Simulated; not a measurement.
**Si on Ta(100): change of the work function**

Aim: the work function of Ta(100) at several coverages of Si (bridge site), and the dipole that each adsorbate carries.

Method: plane-wave DFT, PBE, built-in PAW, in the first sound run; inputs show where later runs differ.

### Step 1. Starting point

The cell holds 5 atoms: 5 Ta. Its edges and angles: a = 3.310 Å, b = 3.310 Å, c = 24.620 Å, α = 90.0°, β = 90.0°, γ = 90.0°. Vacuum lies along c.

### Step 2. The clean slab

The bare slab comes first, as the zero from which every change is counted. The two lowest layers are held at bulk places and the upper ones relax. The dipole correction removes the false field that a one-sided slab makes across the periodic vacuum, so each face gets a flat vacuum level of its own.

Contents of input.yaml:

```yaml
crystal:
  lattice:
    - [3.31, 0.0, 0.0]
    - [0.0, 3.31, 0.0]
    - [0.0, 0.0, 24.62]
  atoms:
    - { symbol: Ta, position: [0.0, 0.0, 0.3655564582] }
    - { symbol: Ta, position: [0.5, 0.5, 0.4327782291] }
    - { symbol: Ta, position: [0.0, 0.0, 0.5] }
    - { symbol: Ta, position: [0.5, 0.5, 0.5672217709] }
    - { symbol: Ta, position: [0.0, 0.0, 0.6344435418] }
kpoints:
  mp_grid: { grid: [9, 9, 1] }
hamiltonian:
  xc: pbe
scf:
  occupations: { method: fermi_dirac, width: 0.1 }
  convergence: { dr2_threshold: 1.0e-08 }
efield:
  axis: 3
  dipole_correction: true
  ramp_position: 0.97
  ramp_width: 0.06
relax:
  f_tol: 0.02
  max_steps: 60
  constraints: [{ sites: [0, 1] }]
output:
  write_potential: true
  write_density: true
  volumetric_format: npy
```

Launch:

```bash
dft run input.yaml --threads 4 --pin off --max-ram 12288MiB --backend cpu --events-out ev --progress --plain --runs-dir out
```

Numbers of over 12 decimals in the logs are rounded to 6 here.

Log:

```text
Engine: dft, aarch64-unknown-linux-gnu
Pseudopotentials: kind: paw
Pseudopotential: Ta, paw, valence charge 13, recommended cutoff 420 eV (normal), Ta.paw
Functional definition: PBE
  parameter kappa = 0.804
  parameter beta = 0.066725
  exchange = pbe_x(kappa = kappa, mu = beta*pi^2/3)
  correlation = pbe_c(beta = beta)
Crystal: 5 atoms, lattice volume = 269.739 Å³
Basis set: ecut = 420 eV, 5323 PW (Γ), exchange–correlation on 48×48×360 points (8 copies of the dense FFT grid, shifted against one another)
Bands: 39, of which v1, the nominal top of the filled ones, is band 33 counted from 1 (32 counted from 0)
Symmetry: 8 space group operations
k-points: 15 of 81
Non-local potential: Ta, projectors of the file, l = 0: 3, l = 1: 2, l = 2: 2, l = 3: 1
PAW form: soft (Blöchl's): semilocal exchange-correlation on the pseudo side does not see the compensation charge
PAW one-centre angular grid: Ta, 590 points (default); XC on 64 Gauss nodes
Initial density: superposition of atomic densities (neutral atoms: chi_scale 0, normalization atom), corrected by the library's trained network
Initial wavefunctions: pseudopotential atomic-orbital guess
Functional: x = pbe(κ = 0.804, μ = 0.219515), c = pbe(β = 0.066725)
SCF iter   1: F=—  HF=-49657.671413 eV  |F-HF|=—  |Δ(HF+E_count)|=         —  Δρ=7.64e-3  dr2=2.10e0  ethr=1.77e-3  p=-0.000 e·Å  D=-5.18e-14 V/Å  ΔV_dip=0.00 eV  dr2_dipole=9.21e-8  V_vac-E_F(+/−)=4.07/4.07 eV  ⟨swp⟩=8.3  Hψ=2783  notcnv=0
efield: sawtooth ramp at fractional position 0.9700 (set: `efield.ramp_position`, or a place that a band, a saddle search or an elastic batch's reference lends), width 0.0600; the density the first Hamiltonian is built on has a dipole p = -0.000 e·Å; the dipole correction subtracts the counter field D = -5.18e-14 V/Å, which shifts the + side's vacuum level by +0.00 eV against the − side's; the planar-averaged density in the ramp window peaks in size at 2.5e-5 e/Å³
preconditioner: auto → LDOS  [metal: Δε(μ)=0.050 eV  Ē_g=3.326 eV  σ=0.100 eV  W_gap=0.12  n_scr=44 (ndim 8)  ℏωp=11.3 eV  f_vac=0.563  D(μ)=5.05/eV (n_scr^D=14)  β→1.0]
SCF iter   2: F=—  HF=-49657.604776 eV  |F-HF|=—  |Δ(HF+E_count)|=   6.66e-2  Δρ=4.13e-3  dr2=6.09e-1  ethr=1.77e-3  p=-0.000 e·Å  D=-1.68e-5 V/Å  ΔV_dip=0.00 eV  dr2_dipole=2.66e-8  V_vac-E_F(+/−)=3.87/3.87 eV  ⟨swp⟩=3.2  Hψ=844  notcnv=0
SCF iter   3: F=—  HF=-49657.585835 eV  |F-HF|=—  |Δ(HF+E_count)|=   1.89e-2  Δρ=6.42e-4  dr2=3.06e-3  ethr=9.36e-4  p=-0.000 e·Å  D=-5.33e-6 V/Å  ΔV_dip=0.00 eV  dr2_dipole=1.01e-9  V_vac-E_F(+/−)=3.94/3.94 eV  ⟨swp⟩=1.8  Hψ=629  notcnv=0
SCF iter   4: F=—  HF=-49657.586913 eV  |F-HF|=—  |Δ(HF+E_count)|=   1.08e-3  Δρ=2.50e-4  dr2=4.88e-4  ethr=4.71e-6  p=-0.000 e·Å  D=-1.10e-6 V/Å  ΔV_dip=0.00 eV  dr2_dipole=1.71e-10  V_vac-E_F(+/−)=3.94/3.94 eV  ⟨swp⟩=2.7  Hψ=830  notcnv=0
SCF iter   5: F=—  HF=-49657.586953 eV  |F-HF|=—  |Δ(HF+E_count)|=   4.02e-5  Δρ=7.03e-5  dr2=3.83e-5  ethr=7.50e-7  p=-0.000 e·Å  D=-4.85e-7 V/Å  ΔV_dip=0.00 eV  dr2_dipole=1.39e-10  V_vac-E_F(+/−)=3.95/3.95 eV  ⟨swp⟩=2.0  Hψ=792  notcnv=0
SCF iter   6: F=—  HF=-49657.586956 eV  |F-HF|=—  |Δ(HF+E_count)|=   3.23e-6  Δρ=1.81e-5  dr2=8.55e-6  ethr=5.90e-8  p=-0.000 e·Å  D=-1.54e-7 V/Å  ΔV_dip=0.00 eV  dr2_dipole=1.05e-11  V_vac-E_F(+/−)=3.95/3.95 eV  ⟨swp⟩=2.3  Hψ=888  notcnv=0
SCF iter   7: F=—  HF=-49657.587032 eV  |F-HF|=—  |Δ(HF+E_count)|=   7.61e-5  Δρ=6.55e-6  dr2=3.30e-7  ethr=1.32e-8  p=-0.000 e·Å  D=-4.20e-8 V/Å  ΔV_dip=0.00 eV  dr2_dipole=8.71e-13  V_vac-E_F(+/−)=3.95/3.95 eV  ⟨swp⟩=2.0  Hψ=742  notcnv=0
SCF iter   8: F=—  HF=-49657.587032 eV  |F-HF|=—  |Δ(HF+E_count)|=   6.90e-8  Δρ=1.81e-6  dr2=2.42e-8  ethr=5.08e-10  p=-0.000 e·Å  D=-1.09e-8 V/Å  ΔV_dip=0.00 eV  dr2_dipole=3.11e-13  V_vac-E_F(+/−)=3.95/3.95 eV  ⟨swp⟩=2.6  Hψ=1154  notcnv=0
SCF iter   9: F=-49657.587032 eV  HF=-49657.587032 eV  |F-HF|=6.98e-10  |Δ(HF+E_count)|=   2.45e-8  Δρ=5.88e-7  dr2=2.21e-9  ethr=1.54e-11  p=-0.000 e·Å  D=-1.16e-8 V/Å  ΔV_dip=0.00 eV  dr2_dipole=4.86e-14  V_vac-E_F(+/−)=3.95/3.95 eV  ⟨swp⟩=10.7  Hψ=4348  notcnv=0
SCF 1 converged in 9 iterations: F = -49657.587032 eV  dr2 = 2.21e-9
  greatest PAW one-centre occupation: 0.999 electrons in one spin orbital (limit 2), on the Ta atom at site 3 (counted from 0), in its partial waves of l = 0
relax step   1: F+E_penalty+E_count = -49657.58703238 eV  Δ(F+E_penalty+E_count) = +0.000e0 eV  max|allowed force component| = 1.426e0 eV/Å  Δτ_max = 0.0000 Å  (9 SCF iters, accepted)
Initial density: handed on by an earlier stage of this run
Initial wavefunctions: those handed on with the density
SCF iter   1: F=—  HF=-49657.969408 eV  |F-HF|=—  |Δ(HF+E_count)|=         —  Δρ=1.66e-2  dr2=7.26e0  ethr=3.10e-3  p=-0.000 e·Å  D=-6.73e-7 V/Å  ΔV_dip=0.00 eV  dr2_dipole=1.39e0  V_vac-E_F(+/−)=4.06/4.06 eV  ⟨swp⟩=7.3  Hψ=1811  notcnv=0
efield: sawtooth ramp at fractional position 0.9700 (set: `efield.ramp_position`, or a place that a band, a saddle search or an elastic batch's reference lends), width 0.0600; the density the first Hamiltonian is built on has a dipole p = -0.000 e·Å; the dipole correction subtracts the counter field D = -6.73e-7 V/Å, which shifts the + side's vacuum level by +0.00 eV against the − side's; the planar-averaged density in the ramp window peaks in size at 3.4e-6 e/Å³
preconditioner: auto → LDOS  [metal: Δε(μ)=0.063 eV  Ē_g=3.414 eV  σ=0.100 eV  W_gap=0.16  n_scr=44 (ndim 8)  ℏωp=11.3 eV  f_vac=0.572  D(μ)=4.70/eV (n_scr^D=12)  β→1.0]
SCF iter   2: F=—  HF=-49657.660138 eV  |F-HF|=—  |Δ(HF+E_count)|=   3.09e-1  Δρ=7.77e-3  dr2=7.41e-1  ethr=3.10e-3  p=0.013 e·Å  D=8.74e-3 V/Å  ΔV_dip=-0.22 eV  dr2_dipole=1.10e-4  V_vac-E_F(+/−)=3.78/4.00 eV  ⟨swp⟩=3.3  Hψ=1042  notcnv=0
SCF iter   3: F=—  HF=-49657.607465 eV  |F-HF|=—  |Δ(HF+E_count)|=   5.27e-2  Δρ=2.60e-3  dr2=1.10e-1  ethr=1.14e-3  p=0.011 e·Å  D=7.59e-3 V/Å  ΔV_dip=-0.19 eV  dr2_dipole=3.04e-3  V_vac-E_F(+/−)=3.79/3.98 eV  ⟨swp⟩=3.0  Hψ=897  notcnv=0
SCF iter   4: F=—  HF=-49657.597517 eV  |F-HF|=—  |Δ(HF+E_count)|=   9.95e-3  Δρ=3.79e-4  dr2=1.59e-3  ethr=1.70e-4  p=0.014 e·Å  D=9.51e-3 V/Å  ΔV_dip=-0.23 eV  dr2_dipole=2.98e-5  V_vac-E_F(+/−)=3.74/3.97 eV  ⟨swp⟩=2.0  Hψ=761  notcnv=0
SCF iter   5: F=—  HF=-49657.597011 eV  |F-HF|=—  |Δ(HF+E_count)|=   5.06e-4  Δρ=1.95e-4  dr2=5.33e-4  ethr=2.45e-6  p=0.017 e·Å  D=1.12e-2 V/Å  ΔV_dip=-0.28 eV  dr2_dipole=2.74e-5  V_vac-E_F(+/−)=3.70/3.97 eV  ⟨swp⟩=3.0  Hψ=973  notcnv=0
[...]
SCF iter   5: F=—  HF=-49657.738046 eV  |F-HF|=—  |Δ(HF+E_count)|=   1.92e-4  Δρ=1.23e-4  dr2=1.31e-4  ethr=1.22e-6  p=0.014 e·Å  D=9.22e-3 V/Å  ΔV_dip=-0.23 eV  dr2_dipole=1.13e-7  V_vac-E_F(+/−)=3.74/3.96 eV  ⟨swp⟩=2.6  Hψ=904  notcnv=0
SCF iter   6: F=—  HF=-49657.738040 eV  |F-HF|=—  |Δ(HF+E_count)|=   5.18e-6  Δρ=4.30e-5  dr2=2.29e-5  ethr=2.02e-7  p=0.012 e·Å  D=8.30e-3 V/Å  ΔV_dip=-0.20 eV  dr2_dipole=9.12e-6  V_vac-E_F(+/−)=3.76/3.96 eV  ⟨swp⟩=2.1  Hψ=788  notcnv=0
SCF iter   7: F=—  HF=-49657.738043 eV  |F-HF|=—  |Δ(HF+E_count)|=   2.41e-6  Δρ=1.02e-5  dr2=1.64e-6  ethr=3.52e-8  p=0.012 e·Å  D=7.97e-3 V/Å  ΔV_dip=-0.20 eV  dr2_dipole=2.97e-8  V_vac-E_F(+/−)=3.76/3.96 eV  ⟨swp⟩=2.1  Hψ=794  notcnv=0
SCF iter   8: F=—  HF=-49657.738115 eV  |F-HF|=—  |Δ(HF+E_count)|=   7.17e-5  Δρ=3.59e-6  dr2=1.22e-7  ethr=2.53e-9  p=0.012 e·Å  D=7.87e-3 V/Å  ΔV_dip=-0.19 eV  dr2_dipole=1.10e-9  V_vac-E_F(+/−)=3.77/3.96 eV  ⟨swp⟩=2.1  Hψ=813  notcnv=0
SCF iter   9: F=—  HF=-49657.738115 eV  |F-HF|=—  |Δ(HF+E_count)|=   2.45e-8  Δρ=1.36e-6  dr2=1.72e-8  ethr=1.54e-11  p=0.012 e·Å  D=7.85e-3 V/Å  ΔV_dip=-0.19 eV  dr2_dipole=5.00e-10  V_vac-E_F(+/−)=3.77/3.96 eV  ⟨swp⟩=11.7  Hψ=4717  notcnv=0
SCF iter  10: F=-49657.738115 eV  HF=-49657.738115 eV  |F-HF|=3.64e-10  |Δ(HF+E_count)|=   1.01e-8  Δρ=3.33e-7  dr2=1.53e-9  ethr=1.54e-11  p=0.012 e·Å  D=7.84e-3 V/Å  ΔV_dip=-0.19 eV  dr2_dipole=5.18e-16  V_vac-E_F(+/−)=3.77/3.96 eV  ⟨swp⟩=10.3  Hψ=4110  notcnv=0
SCF 3 converged in 10 iterations: F = -49657.738115 eV  dr2 = 1.53e-9
relax step   3: F+E_penalty+E_count = -49657.73811456 eV  Δ(F+E_penalty+E_count) = -1.410e-1 eV  max|allowed force component| = 1.827e-1 eV/Å  Δτ_max = 0.1675 Å  (10 SCF iters, accepted)
[...]
relax step   4: F+E_penalty+E_count = -49657.74034034 eV  Δ(F+E_penalty+E_count) = -2.226e-3 eV  max|allowed force component| = 6.699e-2 eV/Å  Δτ_max = 0.0495 Å  (9 SCF iters, accepted)
SCF iter   1: F=—  HF=-49657.742128 eV  |F-HF|=—  |Δ(HF+E_count)|=         —  Δρ=1.17e-3  dr2=3.16e-2  ethr=6.95e-4  p=0.012 e·Å  D=7.86e-3 V/Å  ΔV_dip=-0.19 eV  dr2_dipole=4.08e-3  V_vac-E_F(+/−)=3.77/3.97 eV  ⟨swp⟩=2.1  Hψ=896  notcnv=0
efield: sawtooth ramp at fractional position 0.9700 (set: `efield.ramp_position`, or a place that a band, a saddle search or an elastic batch's reference lends), width 0.0600; the density the first Hamiltonian is built on has a dipole p = 0.012 e·Å; the dipole correction subtracts the counter field D = 7.86e-3 V/Å, which shifts the + side's vacuum level by -0.19 eV against the − side's; the planar-averaged density in the ramp window peaks in size at 2.9e-6 e/Å³
preconditioner: auto → LDOS  [metal: Δε(μ)=0.024 eV  Ē_g=3.350 eV  σ=0.100 eV  W_gap=0.06  n_scr=44 (ndim 8)  ℏωp=11.3 eV  f_vac=0.570  D(μ)=4.85/eV (n_scr^D=14)  β→1.0]
SCF iter   2: F=—  HF=-49657.741661 eV  |F-HF|=—  |Δ(HF+E_count)|=   4.67e-4  Δρ=6.99e-4  dr2=1.37e-2  ethr=4.86e-5  p=0.014 e·Å  D=9.19e-3 V/Å  ΔV_dip=-0.23 eV  dr2_dipole=1.36e-3  V_vac-E_F(+/−)=3.74/3.96 eV  ⟨swp⟩=1.7  Hψ=746  notcnv=0
SCF iter   3: F=—  HF=-49657.741048 eV  |F-HF|=—  |Δ(HF+E_count)|=   6.13e-4  Δρ=1.62e-4  dr2=4.35e-4  ethr=2.10e-5  p=0.012 e·Å  D=8.31e-3 V/Å  ΔV_dip=-0.20 eV  dr2_dipole=5.53e-5  V_vac-E_F(+/−)=3.76/3.96 eV  ⟨swp⟩=2.0  Hψ=660  notcnv=0
SCF iter   4: F=—  HF=-49657.741003 eV  |F-HF|=—  |Δ(HF+E_count)|=   4.51e-5  Δρ=3.98e-5  dr2=2.26e-5  ethr=6.69e-7  p=0.012 e·Å  D=8.25e-3 V/Å  ΔV_dip=-0.20 eV  dr2_dipole=4.36e-6  V_vac-E_F(+/−)=3.76/3.96 eV  ⟨swp⟩=2.3  Hψ=823  notcnv=0
SCF iter   5: F=—  HF=-49657.741001 eV  |F-HF|=—  |Δ(HF+E_count)|=   1.83e-6  Δρ=9.82e-6  dr2=1.27e-6  ethr=3.47e-8  p=0.012 e·Å  D=8.18e-3 V/Å  ΔV_dip=-0.20 eV  dr2_dipole=7.05e-8  V_vac-E_F(+/−)=3.76/3.96 eV  ⟨swp⟩=2.6  Hψ=893  notcnv=0
SCF iter   6: F=—  HF=-49657.741073 eV  |F-HF|=—  |Δ(HF+E_count)|=   7.18e-5  Δρ=2.82e-6  dr2=1.17e-7  ethr=1.96e-9  p=0.012 e·Å  D=8.14e-3 V/Å  ΔV_dip=-0.20 eV  dr2_dipole=5.48e-8  V_vac-E_F(+/−)=3.76/3.96 eV  ⟨swp⟩=2.3  Hψ=877  notcnv=0
SCF iter   7: F=-49657.741073 eV  HF=-49657.741073 eV  |F-HF|=8.08e-10  |Δ(HF+E_count)|=   1.92e-8  Δρ=8.41e-7  dr2=7.64e-9  ethr=1.54e-11  p=0.012 e·Å  D=8.11e-3 V/Å  ΔV_dip=-0.20 eV  dr2_dipole=1.77e-9  V_vac-E_F(+/−)=3.76/3.96 eV  ⟨swp⟩=9.9  Hψ=4702  notcnv=0
SCF 5 converged in 7 iterations: F = -49657.741073 eV  dr2 = 7.64e-9
relax step   5: F+E_penalty+E_count = -49657.74107288 eV  Δ(F+E_penalty+E_count) = -7.325e-4 eV  max|allowed force component| = 8.225e-3 eV/Å  Δτ_max = 0.0188 Å  (7 SCF iters, accepted)
NSCF: frozen V_eff on 15 k-points
the band table was solved once a step of the walk had ended and its energy, with any forces and stress, was formed, with the checks that follow a solve (2707 applications of the Hamiltonian). They found nothing against the state; the energy, forces and stress were not computed again (output.eigenvalues in the input reference)
WARN: The output density's exchange-correlation potential varies sharply where the density is thin. Do not read a vacuum level from v_tot or v_xc, or from such a field of the output density. On a cell that repeats whose density bears no net charge and no dipole along the vacuum's axis use v_es (v_loc + v_h of the components); under efield.dipole_correction with no amplitude use v_es + v_field, which holds any externa [...]
SCF converged after 7 iterations
Free energy (F): -49657.741073 eV
Harris-Foulkes:  -49657.741073 eV  (|F-HF|=8.08e-10)
Internal energy: -49657.577417 eV  (E = F + TS)
E sigma→0 (E₀):  -49657.659245 eV
Entropy (-TS):   -0.163656 eV (-32.731 meV/atom)
Fermi energy:    3.905146 eV
Dipole field:    D = 0.008065 V/Å  (p = 0.012023 e·Å, saw-weighted, corrected)
Work function:   Φ+ = 3.7655 eV   Φ− = 3.9640 eV
Levels:          The Fermi level and band energies are counted from a zero that moves with the ramp; work functions are not
--- Per-component energies (eV) ---
  E_band       = -1498.162830
  E_kinetic    = 1819.863859
  E_local      = -67324.335960  (includes V_loc(G=0)·N_el)
  E_nonlocal   = 73.941549
  E_hartree    = 32753.870003
  E_xc         = -1086.490539
  E_vxc        = -1012.432374  (∫ρ·V_xc dr)
  E_paw        = -41981.997804  (= ΣΔE_a)
  E_vpaw       = -562.968548  (= ΣTr[D̂ρ^β])
  E_aug_tail   = 0.000731  (compensation charges beyond the density's cutoff)
  E_efield     = 0.000048  (sawtooth field / dipole correction)
  E_vefield    = 0.011016  (∫n·V_field dr)
  E_ewald      = 26087.570698
  E_smearing   = -0.163656  (= −TS)
  E_closure    = -0.000000  (closes the sum)
  Σ components = -49657.741073   (vs F -49657.741073, Δ=0.00e0)
--- Forces (eV/Å), atoms counted from 1 ---
  atom   1  Ta    -0.00000000     0.00000000     1.36611330
  atom   2  Ta    -0.00000000     0.00000000    -1.35868020
  atom   3  Ta     0.00000000     0.00000000    -0.00822450
  atom   4  Ta     0.00000000     0.00000000     0.00800338
  atom   5  Ta    -0.00000000     0.00000000    -0.00717347
  max |Σ_I F_I| component: 3.85e-5 eV/Å
--- Band table (eV; the first three rows and the last of 15) ---
  k-point 0: bands = [... 29 lower, 3.9340, 4.3483, 4.3483, 4.4522, 4.5664, 4.5664, 4.9817, 5.0054, ... 2 higher]
  k-point 1: bands = [... 29 lower, 3.8567, 3.8605, 4.0692, 4.1996, 4.5480, 4.6220, 4.7002, 4.9466, ... 2 higher]
  k-point 2: bands = [... 29 lower, 3.2498, 3.4344, 3.6731, 4.0826, 4.2626, 4.3790, 4.9961, 5.3365, ... 2 higher]
  k-point 14: bands = [... 29 lower, 2.6925, 2.7147, 3.5400, 3.7094, 5.5045, 5.6313, 5.8565, 5.8573, ... 2 higher]
--- Relaxed structure (5 steps of the walk, 5 accepted, 0 SCFs on fresh bases) ---
  F+E_penalty+E_count = -49657.74107288 eV   max|allowed force component| = 8.225e-3 eV/Å
  atoms:
    - { symbol: Ta, position: [0.0, 0.0, 0.3655564582] }
    - { symbol: Ta, position: [0.5, 0.5, 0.4327782291] }
    - { symbol: Ta, position: [0, 0.0, 0.500535] }
    - { symbol: Ta, position: [0.5, 0.5, 0.569149] }
    - { symbol: Ta, position: [0, 0.0, 0.627752] }
```

It took 20 s on 4 threads of Arm Neoverse V1, shared host; peak memory 0.6 GiB; 79 s of CPU time.

Relaxation path:

| step | energy less that of the first step (eV) | largest force component (eV/Å) |
| --- | --- | --- |
| 1 | 0.0000 | 1.4257 |
| 2 | -0.0100 | 1.9585 |
| 3 | -0.1511 | 0.1827 |
| 4 | -0.1533 | 0.0670 |
| 5 | -0.1540 | 0.0082 |

Forces are held to the 8 operations that the run works with; a distortion that breaks them can't arise in this run.

The atoms that moved most (Å):

| atom | dx | dy | dz | length |
| --- | --- | --- | --- | --- |
| Ta5 | 0.000 | 0.000 | -0.165 | 0.165 |
| Ta4 | 0.000 | 0.000 | 0.047 | 0.047 |
| Ta3 | 0.000 | 0.000 | 0.013 | 0.013 |

Numbers from this step:

```yaml
energy_at_zero_smearing: -49657.6592 eV
work_function_upper_face: 3.765 eV
work_function_lower_face: 3.964 eV
dipole_along_the_normal: 0.01202 e·Å
step_between_the_vacuum_levels: -0.1986 eV
```

Running mean over 1.655 Å of the planar mean; the ramp of the sawtooth is left out. The electron's electrostatic potential energy less the Fermi level by z:

| z (Å) | electron's electrostatic potential energy less the Fermi level (eV) |
| --- | --- |
| 3.5 | 3.96 |
| 4.0 | 3.96 |
| 4.5 | 3.96 |
| 5.0 | 3.95 |
| 5.5 | 3.92 |
| 6.0 | 3.84 |
| 6.5 | 3.61 |
| 7.0 | 2.98 |
| 7.5 | 1.23 |
| 8.0 | -2.61 |
| 8.5 | -7.25 |
| 9.0 | -9.78 |
| 9.5 | -10.3 |
| 10.0 | -10.2 |
| 10.5 | -10.1 |
| 11.0 | -10.0 |
| 11.5 | -10.0 |
| 12.0 | -10.1 |
| 12.5 | -9.99 |
| 13.0 | -9.83 |
| 13.5 | -9.96 |
| 14.0 | -10.7 |
| 14.5 | -11.9 |
| 15.0 | -11.9 |
| 15.5 | -10.3 |
| 16.0 | -6.91 |
| 16.5 | -2.14 |
| 17.0 | 1.42 |
| 17.5 | 2.95 |
| 18.0 | 3.48 |
| 18.5 | 3.66 |
| 19.0 | 3.73 |
| 19.5 | 3.75 |
| 20.0 | 3.76 |
| 20.5 | 3.76 |
| 21.0 | 3.76 |
| 21.5 | 3.76 |

The relaxation took 5 steps and lowered the energy by 0.15 eV; the largest force on the free atoms ends at 0.0082 eV/Å.

The work function of the upper face is 3.77 eV.

[end of part 1 of 5]

[Logs are printed without paths, hosts, clocks, repeated set-up lines and the standing remarks that a program may print on its own settings, such as how far it seeks lower states.]

[Hosts, paths, dates, database ids (printed as entryN), source tags and the programs' standing remarks are cut or masked in the printed files.]

[Maps of the electrostatic potential energy from the program leave out the sawtooth potential of an applied field or a dipole correction, so their vacuum need not be flat; planar profiles and work functions include it.]
